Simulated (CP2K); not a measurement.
# NEXAFS of dimethyl disulfide from linear-response TDDFT, part 2 of 2

Where do the core excitations of dimethyl disulfide lie (C K edge), and which settings decide that?

CP2K 2026.2; core excitations of dimethyl disulfide by linear-response TDDFT with core-valence separation.

So far. Step 4 (GW2X correction, C K edge): Against PBEh(45%) in aug-cc-pVDZ, the leading line moves by +5.87 eV, to 289.54 eV. Step 5 (Another basis, C K edge): Against PBEh(45%) in aug-cc-pVDZ, the leading line moves by -0.30 eV, to 283.37 eV.

### Step 6. Full TDDFT, C K edge

Level of this step: core excitations by linear-response TDDFT with core-valence separation, all-electron GAPW, PBEh(45%) (CP2K).

Changed: the Tamm–Dancoff approximation dropped. The orbitals of the earlier run with this functional and basis are copied in, so most of the SCF is skipped.

run.inp

```
&GLOBAL
  PROJECT mol
  RUN_TYPE ENERGY
  PRINT_LEVEL LOW
  PREFERRED_DIAG_LIBRARY SCALAPACK
&END GLOBAL
&FORCE_EVAL
  &DFT
    BASIS_SET_FILE_NAME EMSL_BASIS_SETS
    POTENTIAL_FILE_NAME POTENTIAL
    AUTO_BASIS RI_XAS MEDIUM
    CHARGE 0
    &MGRID
      CUTOFF 300
      REL_CUTOFF 50
      NGRIDS 5
    &END MGRID
    &QS
      METHOD GAPW
    &END QS
    &POISSON
      PERIODIC NONE
      PSOLVER WAVELET
    &END POISSON
    &SCF
      SCF_GUESS RESTART
      EPS_SCF 1.0E-07
      MAX_SCF 60
    &END SCF
    &XC
      &XC_FUNCTIONAL
        &HYB_GGA_XC_PBEH
          _BETA 0.45
        &END HYB_GGA_XC_PBEH
      &END XC_FUNCTIONAL
      &HF
        FRACTION 0.45
        &MEMORY
          MAX_MEMORY 6000
        &END MEMORY
      &END HF
    &END XC
    &XAS_TDP
      &DONOR_STATES
        DEFINE_EXCITED BY_INDEX
        ATOM_LIST 1
        STATE_TYPES 1s
        N_SEARCH 12
        LOCALIZE
      &END DONOR_STATES
      TAMM_DANCOFF F
      N_EXCITED 30
      GRID C 150 200
      &KERNEL
        RI_REGION 3
        &XC_FUNCTIONAL
          &HYB_GGA_XC_PBEH
            _BETA 0.45
          &END HYB_GGA_XC_PBEH
        &END XC_FUNCTIONAL
        &EXACT_EXCHANGE
          FRACTION 0.45
        &END EXACT_EXCHANGE
      &END KERNEL
    &END XAS_TDP
    &LOCALIZE
    &END LOCALIZE
  &END DFT
  &SUBSYS
    &CELL
      ABC 14 14 14
      PERIODIC NONE
    &END CELL
    &TOPOLOGY
      &CENTER_COORDINATES
      &END CENTER_COORDINATES
    &END TOPOLOGY
    &COORD
      C     1.879381   -0.322000   -0.135883
      S     0.705397    0.421491   -1.318961
      S    -0.631311    1.413087   -0.142993
      C    -1.886061    0.153974    0.269886
      H     2.356798    0.452924    0.474147
      H     2.641277   -0.828171   -0.746126
      H     1.385259   -1.062809    0.503684
      H    -2.344480   -0.248179   -0.640445
      H    -2.650281    0.674779    0.864754
      H    -1.455979   -0.655097    0.871937
    &END COORD
    &KIND C
      BASIS_SET aug-cc-pVDZ
      POTENTIAL ALL
    &END KIND
    &KIND S
      BASIS_SET aug-cc-pVDZ
      POTENTIAL ALL
    &END KIND
    &KIND H
      BASIS_SET aug-cc-pVDZ
      POTENTIAL ALL
    &END KIND
  &END SUBSYS
&END FORCE_EVAL
```

Launch:

```sh
$ OMP_NUM_THREADS=4 cp2k.psmp -i run.inp -o run.out
```

Numbers of over 12 decimals in the logs are rounded to 6 here.

The log of the run:

```text
 [... SCF ...]
 Total energy:                                              -875.916324
 [...]
  # Start of calculations for donor state of type 1s for atom   1 of kind C
    The following localized MO(s) have been associated with the donor state(s)
    based on the overlap with the components of a minimal STO basis:
                                             Spin   MO index     overlap(sum)
                                                1          3          0.99255
    The next best overlap for spin 1 is 0.00000 for MO with index    1
    Mulliken population analysis retricted to the associated MO(s) yields:
                                                  Spin  MO index     charge
                                                     1         3      0.992
    Calculations done:
    First singlet XAS excitation energy (eV):                283.666018
  !===========================================================================!
  !     End of TDDFPT driven X-rays absorption spectroscopy calculations      !
  !===========================================================================!
 ENERGY| Total FORCE_EVAL ( QS ) energy [hartree]           -875.916324
```

Elapsed: 14 s, on 4 threads of Arm Neoverse V2, shared host; peak memory 2 GiB; 31 s of CPU time.

Against PBEh(45%) in aug-cc-pVDZ, the leading lines stay where they were.

### Step 7. A changed run, C K edge

In this try the input is made faulty on purpose, to show what that does.

run.inp

```
&GLOBAL
  PROJECT mol
  RUN_TYPE ENERGY
  PRINT_LEVEL LOW
  PREFERRED_DIAG_LIBRARY SCALAPACK
&END GLOBAL
&FORCE_EVAL
  &DFT
    BASIS_SET_FILE_NAME EMSL_BASIS_SETS
    POTENTIAL_FILE_NAME POTENTIAL
    AUTO_BASIS RI_XAS MEDIUM
    CHARGE 0
    &MGRID
      CUTOFF 300
      REL_CUTOFF 50
      NGRIDS 5
    &END MGRID
    &QS
      METHOD GAPW
    &END QS
    &POISSON
      PERIODIC NONE
      PSOLVER WAVELET
    &END POISSON
    &SCF
      SCF_GUESS ATOMIC
      EPS_SCF 1.0E-07
      MAX_SCF 60
    &END SCF
    &XC
      &XC_FUNCTIONAL
        &HYB_GGA_XC_PBEH
          _BETA 0.45
        &END HYB_GGA_XC_PBEH
      &END XC_FUNCTIONAL
      &HF
        FRACTION 0.45
        &MEMORY
          MAX_MEMORY 6000
        &END MEMORY
      &END HF
    &END XC
    &XAS_TDP
      &DONOR_STATES
        DEFINE_EXCITED BY_INDEX
        ATOM_LIST 1
        STATE_TYPES 1s
        N_SEARCH 12
        LOCALIZE
      &END DONOR_STATES
      TAMM_DANCOFF T
      N_EXCITED 30
      GRID C 150 200
      &KERNEL
        RI_REGION 3
        &XC_FUNCTIONAL
          &HYB_GGA_XC_PBEH
            _BETA 0.45
          &END HYB_GGA_XC_PBEH
        &END XC_FUNCTIONAL
        &EXACT_EXCHANGE
          FRACTION 0.45
        &END EXACT_EXCHANGE
      &END KERNEL
    &END XAS_TDP
    &LOCALIZE
    &END LOCALIZE
  &END DFT
  &SUBSYS
    &CELL
      ABC 8 8 8
      PERIODIC NONE
    &END CELL
    &TOPOLOGY
      &CENTER_COORDINATES
      &END CENTER_COORDINATES
    &END TOPOLOGY
    &COORD
      C     1.879381   -0.322000   -0.135883
      S     0.705397    0.421491   -1.318961
      S    -0.631311    1.413087   -0.142993
      C    -1.886061    0.153974    0.269886
      H     2.356798    0.452924    0.474147
      H     2.641277   -0.828171   -0.746126
      H     1.385259   -1.062809    0.503684
      H    -2.344480   -0.248179   -0.640445
      H    -2.650281    0.674779    0.864754
      H    -1.455979   -0.655097    0.871937
    &END COORD
    &KIND C
      BASIS_SET aug-cc-pVDZ
      POTENTIAL ALL
    &END KIND
    &KIND S
      BASIS_SET aug-cc-pVDZ
      POTENTIAL ALL
    &END KIND
    &KIND H
      BASIS_SET aug-cc-pVDZ
      POTENTIAL ALL
    &END KIND
  &END SUBSYS
&END FORCE_EVAL
```

The log of the run:

```text
 [... SCF ...]
 *** WARNING in pw/ps_wavelet_methods.F:234 :: Density non-zero on the ***
 *** edges of the unit cell: wrong results in WAVELET solver           ***
 *** WARNING in pw/ps_wavelet_methods.F:234 :: Density non-zero on the ***
 *** edges of the unit cell: wrong results in WAVELET solver           ***
 *** WARNING in pw/ps_wavelet_methods.F:234 :: Density non-zero on the ***
 *** edges of the unit cell: wrong results in WAVELET solver           ***
 *** WARNING in pw/ps_wavelet_methods.F:234 :: Density non-zero on the ***
[...]
Mulliken population analysis retricted to the associated MO(s) yields:
                                                  Spin  MO index     charge
                                                     1         3      0.992
    Calculations done:
    First singlet XAS excitation energy (eV):                283.100147
  !===========================================================================!
  !     End of TDDFPT driven X-rays absorption spectroscopy calculations      !
  !===========================================================================!
 ENERGY| Total FORCE_EVAL ( QS ) energy [hartree]           -875.916894
[key lines of the parts left out:]
Total energy:                                              -875.916894
```

It took 18 s on 4 threads; peak memory 1.2 GiB; 49 s of CPU time.

The input has a fault: the box is far too small for the diffuse states. Against PBEh(45%) in aug-cc-pVDZ, the leading line moves by +0.01 eV, to 283.68 eV; the strength of C1's goes from 0.0422 to 0.0448. The next line of C1 over the strength cut lies 0.84 eV higher, against 1.05.

```
                             atom  energy (eV)  states  strength, one atom
C1 (bonded to S and 3 H), 2 alike       283.68       1              0.0448
                                        284.52       1              0.0016
                                        284.87       1              0.0123
                                        285.09       1              0.0200
```

### Step 8. The C K edge level by level

```
           level  exact exchange (%)  C1 (eV)
       PBEh(45%)                  45   283.67
PBEh(45%) + GW2X                  45   289.54
```

Leading lines.

### Step 9. Results

| Quantity | Value |
| --- | --- |
| C 1s ionisation energy, PBEh(45%) + GW2X | C1 292.56 eV |
| C K edge, leading lines, PBEh(45%) + GW2X | C1 289.54 eV |

**Reading.** Not shown: BHandHLYP at the C K edge, which gave a spurious low root or one that runs against the share of exact exchange. Lines are vertical, at one geometry, with no vibrational structure. GW2X ionisation energies and lines can be off by 1 to 2 eV either way, and a good line position may hide errors that cancel. These values hold no scalar relativity, about 0.1 eV for C 1s. Rydberg lines, and the discretised continuum above threshold, depend on the basis and the box.

[Banner, clock and machine lines of the logs are left out without a mark of their own.]

[Logs are printed without paths, hosts, clocks, repeated set-up lines and the standing remarks that a program may print on its own settings, such as how far it seeks lower states.]

[Hosts, paths, dates, database ids (printed as entryN), source tags and the programs' standing remarks are cut or masked in the printed files.]
